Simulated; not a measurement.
### NbGe2P4 monolayer in a perpendicular field

The cell holds 7 atoms: 4 P, 2 Ge and 1 Nb. Its edges and angles: a = 3.568 Å, b = 3.568 Å, c = 27.686 Å, α = 90.0°, β = 90.0°, γ = 120.0°. Vacuum lies along c.

```xyz
7
Lattice="3.5682 0.0000 0.0000 -1.7841 3.0901 0.0000 0.0000 0.0000 27.6857" Properties=species:S:1:pos:R:3
P     0.0000    0.0000    9.0000
Ge    0.0000    2.0601   10.0781
P     0.0000    2.0601   12.4031
Nb    0.0000    0.0000   13.8428
P     0.0000    2.0601   15.2826
Ge    0.0000    2.0601   17.6076
P     0.0000    0.0000   18.6857
```

```yaml
method: plane-wave DFT, PBE-D3(BJ), built-in PAW (and 3 further levels or steps)
program: unnamed code
settings_of_one_run: cutoff 420 eV, 18×18×1 k-mesh, smearing width 0.05 eV, 1 layers, stack NbGe2P4 monolayer, PAW set soft 2
cost: 11 runs, 8.2 min in all on 4 threads of Arm Neoverse V1, shared host (the runs of this entry)
notes: The program’s warnings: xc potential rough in thin density. There is no gap over 0.03 eV, with or without the field. The first relaxation ran with spin and lost its moment, and the later runs have none; other magnetic states were not tried. Spin-orbit coupling is left out. The outer anions sit over the metal atoms, one of several polytypes of such layers and not the lowest for every compound.
gap_without_field: none
work_function_upper_face: 5.50 eV
equivalent_conductor_thickness_atoms_held: 11.8 Å
equivalent_conductor_thickness_atoms_relaxed: 11.8 Å
```

The induced dipole equals that of a perfect conductor 11.76 Å thick, while the outer atoms lie 9.69 Å apart. Letting the atoms follow the field adds 0.06 Å to the equivalent conductor thickness: the ionic part of the response.

[Logs are printed without paths, hosts, clocks, repeated set-up lines and the standing remarks that a program may print on its own settings, such as how far it seeks lower states.]

[Hosts, paths, dates, database ids (printed as entryN), source tags and the programs' standing remarks are cut or masked in the printed files.]

[Maps of the electrostatic potential energy from the program leave out the sawtooth potential of an applied field or a dipole correction, so their vacuum need not be flat; planar profiles and work functions include it.]
